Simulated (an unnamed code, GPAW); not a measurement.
## Ballistic transport through octane-1,8-dithiol between two Au chains, from relaxation to T(E)

Wanted: T(E) of octane-1,8-dithiol between two Au chains at a relaxed geometry in two programs, beside the unrelaxed structure.

Main program and level: GPAW 26.7.0 and the unnamed code; unnamed-code plane waves; relaxation of the junction with the lead ends held; PAW set soft_1, in the first sound run; inputs show where later runs differ.

## 1. Set-up

The cell holds 38 atoms: 12 Au, 2 S, 16 H and 8 C. Its edges and angles: a = 12.580 Å, b = 9.599 Å, c = 41.934 Å, α = 90.0°, β = 90.0°, γ = 90.0°. Regions: left lead, 6 atoms (6 Au); channel, 26 atoms (2 S, 16 H and 8 C); right lead, 6 atoms (6 Au). Vacuum lies along a and b. The structure is stacked along c, and the current runs across the ab planes.

## 2. Relaxation

Transmission follows bond lengths closely, so the atoms between the held lead ends are relaxed first, from a slightly shaken start that lets symmetry break.

input.yaml

```yaml
crystal:
  lattice:
    - [12.5800846122, 0.0, 0.0]
    - [0.0, 9.598779823, 0.0]
    - [0.0, 0.0, 41.9337706378]
  atoms:
    - { symbol: Au, position: [0.5, 0.5, 0.0310012665] }
    - { symbol: Au, position: [0.5, 0.5, 0.0930037996] }
    - { symbol: Au, position: [0.5, 0.5, 0.1550063326] }
    - { symbol: Au, position: [0.5, 0.5, 0.2170088657] }
    - { symbol: Au, position: [0.503447699, 0.5004306759, 0.2792040305] }
    - { symbol: Au, position: [0.5020818952, 0.5014059189, 0.3421061296] }
    - { symbol: S, position: [0.3426670104, 0.5782355441, 0.3673928909] }
    - { symbol: H, position: [0.3481980305, 0.3841224189, 0.4036703908] }
    - { symbol: C, position: [0.3359089531, 0.4912758939, 0.4063327706] }
    - { symbol: H, position: [0.2572083798, 0.5078789986, 0.4151440739] }
    - { symbol: H, position: [0.5033264714, 0.5245470069, 0.4178169957] }
    - { symbol: C, position: [0.4237241712, 0.5437490825, 0.4280083729] }
    - { symbol: H, position: [0.4189903782, 0.6655926372, 0.4313703124] }
    - { symbol: H, position: [0.4261041575, 0.365385692, 0.4586939311] }
    - { symbol: C, position: [0.4187961361, 0.4746427086, 0.4608848858] }
    - { symbol: H, position: [0.3376295653, 0.5019634633, 0.4708952656] }
    - { symbol: H, position: [0.5863468442, 0.511945552, 0.4745653696] }
    - { symbol: C, position: [0.5033224726, 0.5346438919, 0.4847399598] }
    - { symbol: H, position: [0.49127302, 0.6496967607, 0.4873057235] }
    - { symbol: H, position: [0.5023520013, 0.3548036503, 0.5134958413] }
    - { symbol: C, position: [0.4986438631, 0.4646751771, 0.5172138036] }
    - { symbol: H, position: [0.4170586443, 0.4841971108, 0.5266620674] }
    - { symbol: H, position: [0.6592062326, 0.5049381364, 0.5288199636] }
    - { symbol: C, position: [0.5860625545, 0.5239461061, 0.53977739] }
    - { symbol: H, position: [0.572451609, 0.6348905232, 0.5412168544] }
    - { symbol: H, position: [0.5841572737, 0.3386580725, 0.5678583058] }
    - { symbol: C, position: [0.5727763754, 0.4448910048, 0.5724566021] }
    - { symbol: H, position: [0.4973352064, 0.4694812577, 0.5819998322] }
    - { symbol: H, position: [0.7396126527, 0.4831652617, 0.583517251] }
    - { symbol: C, position: [0.6620078016, 0.504080632, 0.5928959948] }
    - { symbol: H, position: [0.6548518912, 0.6277440894, 0.5967824156] }
    - { symbol: S, position: [0.6575141448, 0.4280249065, 0.6323699417] }
    - { symbol: Au, position: [0.495493068, 0.4976807157, 0.6590691312] }
    - { symbol: Au, position: [0.502336864, 0.4999680989, 0.720522232] }
    - { symbol: Au, position: [0.5, 0.5, 0.7829911343] }
    - { symbol: Au, position: [0.5, 0.5, 0.8449936674] }
    - { symbol: Au, position: [0.5, 0.5, 0.9069962004] }
    - { symbol: Au, position: [0.5, 0.5, 0.9689987335] }
kpoints:
  mp_grid: { grid: [1, 1, 2] }
hamiltonian:
  xc: pbe
  pseudopotentials: { kind: paw, paw: { folder: soft_1 } }
scf:
  occupations: { method: fermi_dirac, width: 0.1 }
relax:
  f_tol: 0.03
  max_steps: 80
  constraints: [{ sites: [0, 1, 2, 3, 34, 35, 36, 37] }]
```

Started as:

```
$ dft run input.yaml --threads 4 --pin off --max-ram 8192MiB --backend cpu --events-out ev --progress --plain --runs-dir out
```

Numbers of over 12 decimals in the logs are rounded to 6 here.

The program printed:

```text
Engine: dft, aarch64-unknown-linux-gnu
Pseudopotentials: kind: paw
Pseudopotential: Au, paw, valence charge 19, recommended cutoff 420 eV (normal), soft_1/Au.paw
Pseudopotential: S, paw, valence charge 6, recommended cutoff 420 eV (normal), soft_1/S.paw
Pseudopotential: H, paw, valence charge 1, recommended cutoff 420 eV (normal), soft_1/H.paw
Pseudopotential: C, paw, valence charge 4, recommended cutoff 420 eV (normal), soft_1/C.paw
Functional definition: PBE
  parameter kappa = 0.804
  parameter beta = 0.066725
  exchange = pbe_x(kappa = kappa, mu = beta*pi^2/3)
  correlation = pbe_c(beta = beta)
Crystal: 38 atoms, lattice volume = 5063.648 Å³
Basis set: ecut = 420 eV, 98819 PW (Γ), exchange–correlation on 180×144×576 points (8 copies of the dense FFT grid, shifted against one another)
Bands: 182, of which v1, the nominal top of the filled ones, is band 144 counted from 1 (143 counted from 0)
Symmetry: 1 space group operations
Space group: P1 (ITA 1), of the structure as read, at distance tolerance 1.7e-4 Å
k-points: 2
Non-local potential: Au, projectors of the file, l = 0: 3, l = 1: 2, l = 2: 2, l = 3: 1
Non-local potential: S, projectors of the file, l = 0: 2, l = 1: 2, l = 2: 1
Non-local potential: H, projectors of the file, l = 0: 2, l = 1: 1
Non-local potential: C, projectors of the file, l = 0: 2, l = 1: 2, l = 2: 1
PAW form: soft (Blöchl's): semilocal exchange-correlation on the pseudo side does not see the compensation charge
PAW one-centre angular grid: Au, 590 points (default); XC on 64 Gauss nodes
PAW one-centre angular grid: S, 110 points (default); XC on 64 Gauss nodes
PAW one-centre angular grid: H, 110 points (default); XC on 64 Gauss nodes
PAW one-centre angular grid: C, 110 points (default); XC on 64 Gauss nodes
Initial density: superposition of atomic densities (neutral atoms: chi_scale 0, normalization atom)
Initial wavefunctions: pseudopotential atomic-orbital guess
Functional: x = pbe(κ = 0.804, μ = 0.219515), c = pbe(β = 0.066725)
SCF iter   1: F=—  HF=-161881.614356 eV  |F-HF|=—  |Δ(HF+E_count)|=         —  Δρ=2.83e-2  dr2=5.32e1  ethr=3.10e-3  ⟨swp⟩=8.5  Hψ=1878  notcnv=0  defer=30
preconditioner: auto → LDOS  [insulator: Δε(μ)=0.389 eV  Ē_g=7.783 eV  σ=0.100 eV  W_gap=0.63  n_scr=424 (ndim 8)  ℏωp=7.1 eV  f_vac=0.804  D(μ)=16.52/eV (n_scr^D=34)  ε∞_Penn≈1.8  β→1.0]
SCF iter   2: F=—  HF=-161900.998914 eV  |F-HF|=—  |Δ(HF+E_count)|=    1.94e1  Δρ=4.04e-2  dr2=3.83e2  ethr=3.10e-3  ⟨swp⟩=6.5  Hψ=1427  notcnv=0  defer=46  recentre
SCF iter   3: F=—  HF=-161868.483931 eV  |F-HF|=—  |Δ(HF+E_count)|=    3.25e1  Δρ=1.16e-2  dr2=1.04e1  ethr=3.10e-3  ⟨swp⟩=4.5  Hψ=890  notcnv=0  defer=43
SCF iter   4: F=—  HF=-161866.360627 eV  |F-HF|=—  |Δ(HF+E_count)|=    2.12e0  Δρ=4.30e-3  dr2=2.95e0  ethr=3.10e-3  ⟨swp⟩=4.5  Hψ=832  notcnv=0  defer=57
SCF iter   5: F=—  HF=-161865.641425 eV  |F-HF|=—  |Δ(HF+E_count)|=   7.19e-1  Δρ=1.87e-3  dr2=8.37e-1  ethr=1.02e-3  ⟨swp⟩=4.0  Hψ=725  notcnv=0  defer=49
SCF iter   6: F=—  HF=-161865.427144 eV  |F-HF|=—  |Δ(HF+E_count)|=   2.14e-1  Δρ=1.21e-3  dr2=3.41e-1  ethr=2.91e-4  ⟨swp⟩=3.0  Hψ=527  notcnv=0  defer=52
SCF iter   7: F=—  HF=-161865.306924 eV  |F-HF|=—  |Δ(HF+E_count)|=   1.20e-1  Δρ=7.11e-4  dr2=6.69e-2  ethr=1.18e-4  ⟨swp⟩=5.0  Hψ=961  notcnv=0  defer=49
SCF iter   8: F=—  HF=-161865.295551 eV  |F-HF|=—  |Δ(HF+E_count)|=   1.14e-2  Δρ=3.70e-4  dr2=3.90e-2  ethr=2.32e-5  ⟨swp⟩=4.0  Hψ=723  notcnv=0  defer=49
SCF iter   9: F=—  HF=-161865.294247 eV  |F-HF|=—  |Δ(HF+E_count)|=   1.30e-3  Δρ=2.27e-4  dr2=1.95e-2  ethr=1.35e-5  ⟨swp⟩=1.0  Hψ=420  notcnv=0  defer=49
SCF iter  10: F=—  HF=-161865.288838 eV  |F-HF|=—  |Δ(HF+E_count)|=   5.41e-3  Δρ=6.59e-5  dr2=9.10e-4  ethr=6.79e-6  ⟨swp⟩=2.0  Hψ=500  notcnv=0  defer=49
SCF iter  11: F=—  HF=-161865.288856 eV  |F-HF|=—  |Δ(HF+E_count)|=   1.89e-5  Δρ=2.96e-5  dr2=7.40e-5  ethr=3.16e-7  ⟨swp⟩=2.0  Hψ=516  notcnv=0  defer=49
SCF iter  12: F=—  HF=-161865.288877 eV  |F-HF|=—  |Δ(HF+E_count)|=   2.10e-5  Δρ=1.61e-5  dr2=2.96e-5  ethr=7.81e-9  ⟨swp⟩=5.0  Hψ=1308  notcnv=0
SCF iter  13: F=-161865.288883 eV  HF=-161865.288885 eV  |F-HF|=1.52e-6  |Δ(HF+E_count)|=   7.18e-6  Δρ=7.38e-6  dr2=8.94e-6  ethr=7.81e-9  ⟨swp⟩=4.0  Hψ=1104  notcnv=0
SCF 1 converged in 13 iterations: F = -161865.288883 eV  dr2 = 8.94e-6
  greatest PAW one-centre occupation: 1.000 electrons in one spin orbital (limit 2), on the Au atom at site 5 (counted from 0), in its partial waves of l = 0
relax step   1: F+E_penalty+E_count = -161865.28888308 eV  Δ(F+E_penalty+E_count) = +0.000e0 eV  max|allowed force component| = 3.465e0 eV/Å  Δτ_max = 0.0000 Å  (13 SCF iters, dr2 threshold 2.25e-5 eV, accepted)
Initial density: handed on by an earlier stage of this run
Initial wavefunctions: those handed on with the density
iter 1 solved again at ethr=4.01e-4 eV; its pass at ethr=3.10e-3 eV (dr2=1.16e0 eV) is discarded
SCF iter   1: F=—  HF=-161866.667656 eV  |F-HF|=—  |Δ(HF+E_count)|=         —  Δρ=5.45e-3  dr2=1.15e0  ethr=4.01e-4  ⟨swp⟩=1.0  Hψ=1561  notcnv=0  defer=49
preconditioner: auto → LDOS  [metal: Δε(μ)=0.171 eV  Ē_g=7.895 eV  σ=0.100 eV  W_gap=0.35  n_scr=424 (ndim 8)  ℏωp=7.2 eV  f_vac=0.822  D(μ)=14.23/eV (n_scr^D=28)  β→1.0]
SCF iter   2: F=—  HF=-161866.607085 eV  |F-HF|=—  |Δ(HF+E_count)|=   6.06e-2  Δρ=2.36e-3  dr2=4.82e-1  ethr=4.00e-4  ⟨swp⟩=3.0  Hψ=814  notcnv=0  defer=49
SCF iter   3: F=—  HF=-161866.500606 eV  |F-HF|=—  |Δ(HF+E_count)|=   1.06e-1  Δρ=9.65e-4  dr2=9.63e-2  ethr=1.67e-4  ⟨swp⟩=3.0  Hψ=610  notcnv=0  defer=49
SCF iter   4: F=—  HF=-161866.482214 eV  |F-HF|=—  |Δ(HF+E_count)|=   1.84e-2  Δρ=2.70e-4  dr2=5.37e-3  ethr=3.34e-5  ⟨swp⟩=2.0  Hψ=610  notcnv=0  defer=49
SCF iter   5: F=—  HF=-161866.482253 eV  |F-HF|=—  |Δ(HF+E_count)|=   3.90e-5  Δρ=1.07e-4  dr2=1.23e-3  ethr=1.87e-6  ⟨swp⟩=2.0  Hψ=507  notcnv=0  defer=49
SCF iter   6: F=—  HF=-161866.482659 eV  |F-HF|=—  |Δ(HF+E_count)|=   4.06e-4  Δρ=5.30e-5  dr2=2.44e-4  ethr=4.28e-7  ⟨swp⟩=2.0  Hψ=479  notcnv=0  defer=49
SCF iter   7: F=—  HF=-161866.482840 eV  |F-HF|=—  |Δ(HF+E_count)|=   1.81e-4  Δρ=2.42e-5  dr2=5.83e-5  ethr=8.47e-8  ⟨swp⟩=2.0  Hψ=497  notcnv=0  defer=49
SCF iter   8: F=-161866.482870 eV  HF=-161866.482867 eV  |F-HF|=3.00e-6  |Δ(HF+E_count)|=   2.70e-5  Δρ=9.22e-6  dr2=9.69e-6  ethr=2.03e-8  ⟨swp⟩=4.0  Hψ=1088  notcnv=0
SCF 2 converged in 8 iterations: F = -161866.482870 eV  dr2 = 9.69e-6
relax step   2: F+E_penalty+E_count = -161866.48286978 eV  Δ(F+E_penalty+E_count) = -1.194e0 eV  max|allowed force component| = 1.175e0 eV/Å  Δτ_max = 0.1924 Å  (8 SCF iters, dr2 threshold 1.00e-4 eV, accepted)
[...]
relax step  25: F+E_penalty+E_count = -161867.81481855 eV  Δ(F+E_penalty+E_count) = -4.276e-3 eV  max|allowed force component| = 6.301e-2 eV/Å  Δτ_max = 0.0999 Å  (8 SCF iters, dr2 threshold 3.10e-6 eV, accepted)
relax step  26: F+E_penalty+E_count = -161867.81710325 eV  Δ(F+E_penalty+E_count) = -2.285e-3 eV  max|allowed force component| = 5.048e-2 eV/Å  Δτ_max = 0.0786 Å  (9 SCF iters, dr2 threshold 1.70e-6 eV, accepted)
relax step  27: F+E_penalty+E_count = -161867.81723356 eV  Δ(F+E_penalty+E_count) = -1.303e-4 eV  max|allowed force component| = 7.071e-2 eV/Å  Δτ_max = 0.0694 Å  (9 SCF iters, dr2 threshold 1.40e-6 eV, accepted)
relax step  28: F+E_penalty+E_count = -161867.81895510 eV  Δ(F+E_penalty+E_count) = -1.722e-3 eV  max|allowed force component| = 1.785e-2 eV/Å  Δτ_max = 0.0172 Å  (6 SCF iters, dr2 threshold 3.21e-6 eV, accepted)
iter 1 solved again at ethr=4.88e-10 eV; its pass at ethr=3.10e-3 eV (dr2=1.41e-6 eV) is discarded
SCF iter   1: F=—  HF=-161867.818908 eV  |F-HF|=—  |Δ(HF+E_count)|=         —  Δρ=3.87e-6  dr2=1.40e-6  ethr=4.88e-10  ⟨swp⟩=1.0  Hψ=856  notcnv=0  defer=48
preconditioner: auto → LDOS  [metal: Δε(μ)=0.162 eV  Ē_g=7.959 eV  σ=0.100 eV  W_gap=0.34  n_scr=424 (ndim 8)  ℏωp=7.2 eV  f_vac=0.822  D(μ)=14.21/eV (n_scr^D=28)  β→1.0]
SCF iter   2: F=—  HF=-161867.818955 eV  |F-HF|=—  |Δ(HF+E_count)|=   4.70e-5  Δρ=2.83e-6  dr2=8.21e-7  ethr=4.87e-10  ⟨swp⟩=2.0  Hψ=542  notcnv=0  defer=48
SCF iter   3: F=—  HF=-161867.818955 eV  |F-HF|=—  |Δ(HF+E_count)|=   3.92e-7  Δρ=1.96e-6  dr2=3.93e-7  ethr=2.85e-10  ⟨swp⟩=2.0  Hψ=556  notcnv=0  defer=48
SCF iter   4: F=—  HF=-161867.818956 eV  |F-HF|=—  |Δ(HF+E_count)|=   6.95e-7  Δρ=1.05e-6  dr2=1.03e-7  ethr=1.36e-10  ⟨swp⟩=2.0  Hψ=486  notcnv=0  defer=48
SCF iter   5: F=-161867.818956 eV  HF=-161867.818956 eV  |F-HF|=6.00e-8  |Δ(HF+E_count)|=   2.24e-7  Δρ=3.87e-7  dr2=1.39e-8  ethr=3.47e-11  ⟨swp⟩=5.0  Hψ=1153  notcnv=0
SCF 29 converged in 5 iterations: F = -161867.818956 eV  dr2 = 1.39e-8
relax step  29: F+E_penalty+E_count = -161867.81895599 eV  Δ(F+E_penalty+E_count) = -8.905e-7 eV  max|allowed force component| = 1.788e-2 eV/Å  Δτ_max = 0.0000 Å  (5 SCF iters, accepted)
SCF converged after 5 iterations
Free energy (F): -161867.818956 eV
Harris-Foulkes:  -161867.818956 eV  (|F-HF|=6.00e-8)
Internal energy: -161867.333067 eV  (E = F + TS)
E sigma→0 (E₀):  -161867.576012 eV
Entropy (-TS):   -0.485889 eV (-12.787 meV/atom)
Fermi energy:    -4.465777 eV
--- Per-component energies (eV) ---
  E_band       = -8349.329885
  E_kinetic    = 8085.566217
  E_local      = -99389.804768  (includes V_loc(G=0)·N_el)
  E_nonlocal   = 1444.575415
  E_hartree    = 45152.629155
  E_xc         = -3258.613199
  E_vxc        = -3916.808225  (∫ρ·V_xc dr)
  E_paw        = -118820.801299  (= ΣΔE_a)
  E_vpaw       = -4878.122044  (= ΣTr[D̂ρ^β])
  E_aug_tail   = 0.002477  (compensation charges beyond the density's cutoff)
  E_ewald      = 4919.112935
  E_smearing   = -0.485889  (= −TS)
  E_closure    = 0.000000  (closes the sum)
  Σ components = -161867.818956   (vs F -161867.818956, Δ=0.00e0)
--- Forces (eV/Å), atoms counted from 1 ---
  atom   1  Au     0.05423914    -0.00315950     0.01606837
  atom   2  Au     0.07367799    -0.00883717    -0.03855547
  atom   3  Au    -0.20247244     0.00616948     0.08647026
  atom   4  Au     0.10519311     0.00498978    -0.12050186
  atom   5  Au     0.01138395     0.00185500    -0.00259927
  atom   6  Au    -0.00874370    -0.00248903    -0.00108759
  atom   7  S      0.00452165     0.00215789     0.00570547
  atom   8  H      0.00109685    -0.00064355     0.00088425
  atom   9  C     -0.00082911     0.00226629     0.00253186
  atom  10  H      0.00097435     0.00016433     0.00056632
  atom  11  H     -0.00384241    -0.00219700    -0.00082268
  atom  12  C      0.00111690     0.00280117    -0.00431446
  atom  13  H      0.00263850    -0.00149301    -0.00134732
  atom  14  H     -0.00880178     0.00889527     0.00439903
  atom  15  C     -0.00213669    -0.00624492     0.01202646
  atom  16  H      0.01478842     0.00679952     0.00069909
  atom  17  H     -0.01788008    -0.00825421    -0.00049403
  atom  18  C      0.00140154     0.00912890    -0.01261966
  atom  19  H      0.01165062    -0.01225287    -0.00451869
  atom  20  H     -0.01145635     0.01229719     0.00445463
  atom  21  C     -0.00151102    -0.00942788     0.01271642
  atom  22  H      0.01776878     0.00825550     0.00055715
  atom  23  H     -0.01506880    -0.00710210    -0.00051539
  atom  24  C      0.00224669     0.00747592    -0.01033440
  atom  25  H      0.00912705    -0.00946860    -0.00450707
  atom  26  H     -0.00304162     0.00219065     0.00150121
  atom  27  C     -0.00094966    -0.00544603     0.00607336
  atom  28  H      0.00395185     0.00229823     0.00032345
  atom  29  H      0.00004756     0.00004649     0.00026225
  atom  30  C     -0.00040097     0.00020013    -0.00380795
  atom  31  H     -0.00108327     0.00170645    -0.00083214
  atom  32  S     -0.00408348    -0.00439609    -0.00249688
  atom  33  Au     0.00912606     0.00359479    -0.00529200
  atom  34  Au    -0.01287755    -0.00271863     0.00319788
  atom  35  Au    -0.10414732    -0.00597150     0.12008716
  atom  36  Au     0.20243844    -0.00436481    -0.08634560
  atom  37  Au    -0.07385725     0.00838678     0.03851705
  atom  38  Au    -0.05420852     0.00282433    -0.01605557
  max |Σ_I F_I| component: 3.72e-5 eV/Å
--- Relaxed structure (29 steps of the walk, 29 accepted, 0 SCFs on fresh bases) ---
  F+E_penalty+E_count = -161867.81895599 eV   max|allowed force component| = 1.788e-2 eV/Å
  atoms:
    - { symbol: Au, position: [0.500000, 0.5, 0.031001] }
    - { symbol: Au, position: [0.500000, 0.5, 0.0930037996] }
    - { symbol: Au, position: [0.500000, 0.5, 0.1550063326] }
    - { symbol: Au, position: [0.500000, 0.5, 0.2170088657] }
    - { symbol: Au, position: [0.367780, 0.506349, 0.263293] }
    - { symbol: Au, position: [0.456275, 0.586262, 0.315084] }
    - { symbol: S, position: [0.478045, 0.677898, 0.363702] }
    - { symbol: H, position: [0.536379, 0.461208, 0.387760] }
    - { symbol: C, position: [0.474235, 0.537725, 0.393365] }
    - { symbol: H, position: [0.396864, 0.485131, 0.391486] }
    - { symbol: H, position: [0.566604, 0.655359, 0.427442] }
    - { symbol: C, position: [0.489781, 0.600367, 0.426625] }
    - { symbol: H, position: [0.428121, 0.679777, 0.430814] }
    - { symbol: H, position: [0.546985, 0.410868, 0.448903] }
    - { symbol: C, position: [0.485819, 0.490997, 0.453267] }
    - { symbol: H, position: [0.408659, 0.436435, 0.452486] }
    - { symbol: H, position: [0.579510, 0.608234, 0.487209] }
    - { symbol: C, position: [0.502176, 0.554002, 0.486515] }
    - { symbol: H, position: [0.441377, 0.634864, 0.490695] }
    - { symbol: H, position: [0.558496, 0.365814, 0.509327] }
    - { symbol: C, position: [0.497693, 0.446672, 0.513507] }
    - { symbol: H, position: [0.420363, 0.392432, 0.512815] }
    - { symbol: H, position: [0.591170, 0.564388, 0.547517] }
    - { symbol: C, position: [0.514061, 0.509694, 0.546754] }
    - { symbol: H, position: [0.452829, 0.589728, 0.551130] }
    - { symbol: H, position: [0.572038, 0.321049, 0.569198] }
    - { symbol: C, position: [0.510280, 0.400322, 0.573398] }
    - { symbol: H, position: [0.433530, 0.345150, 0.572595] }
    - { symbol: H, position: [0.603030, 0.515956, 0.608505] }
    - { symbol: C, position: [0.525799, 0.462992, 0.606658] }
    - { symbol: H, position: [0.463468, 0.539208, 0.612289] }
    - { symbol: S, position: [0.522502, 0.322811, 0.636322] }
    - { symbol: Au, position: [0.544040, 0.414447, 0.684960] }
    - { symbol: Au, position: [0.632313, 0.495212, 0.736718] }
    - { symbol: Au, position: [0.500000, 0.5, 0.782991] }
    - { symbol: Au, position: [0.500000, 0.5, 0.844994] }
    - { symbol: Au, position: [0.500000, 0.5, 0.906996] }
    - { symbol: Au, position: [0.500000, 0.5, 0.9689987335] }
```

Elapsed: 19 min, on 4 threads of Arm Neoverse V1, shared host; peak memory 5.5 GiB.

Relaxation path (22 of 29):

```tsv
step	energy less that of the first step (eV)	largest force component (eV/Å)
1	0.0000	3.4655
2	-1.1940	1.1750
4	-1.5266	0.1822
5	-1.6525	0.2108
6	-1.7865	0.2648
8	-2.0452	0.2625
9	-2.1424	0.2428
10	-2.2126	0.1897
12	-2.3019	0.2899
13	-2.3397	0.0816
14	-2.3660	0.1474
16	-2.4071	0.2675
17	-2.4282	0.2355
18	-2.4490	0.1993
20	-2.4818	0.2087
21	-2.4985	0.0780
22	-2.5100	0.0913
24	-2.5217	0.0850
25	-2.5259	0.0630
26	-2.5282	0.0505
28	-2.5301	0.0178
29	-2.5301	0.0179
```

The atoms that moved most (Å):

```tsv
atom	dx	dy	dz	length
H31	-2.408	-0.850	0.650	2.635
H8	2.367	0.740	-0.667	2.568
H29	-1.718	0.315	1.048	2.037
H10	1.757	-0.218	-0.992	2.029
S32	-1.698	-1.010	0.166	1.983
S7	1.703	0.957	-0.155	1.959
C9	1.740	0.446	-0.544	1.877
C30	-1.714	-0.394	0.577	1.851
```

This step gave:

| Item | Value |
| --- | --- |
| free energy | -161867.8190 eV |
| smearing term TS | 0.4859 eV |
| symmetry operations | 1 |

The relaxation lowered the energy of the cell by 2.53 eV.

(Continued in part 2 of 4.)

[Logs are printed without paths, hosts, clocks, repeated set-up lines and the standing remarks that a program may print on its own settings, such as how far it seeks lower states.]

[Hosts, paths, dates, database ids (printed as entryN), source tags and the programs' standing remarks are cut or masked in the printed files.]
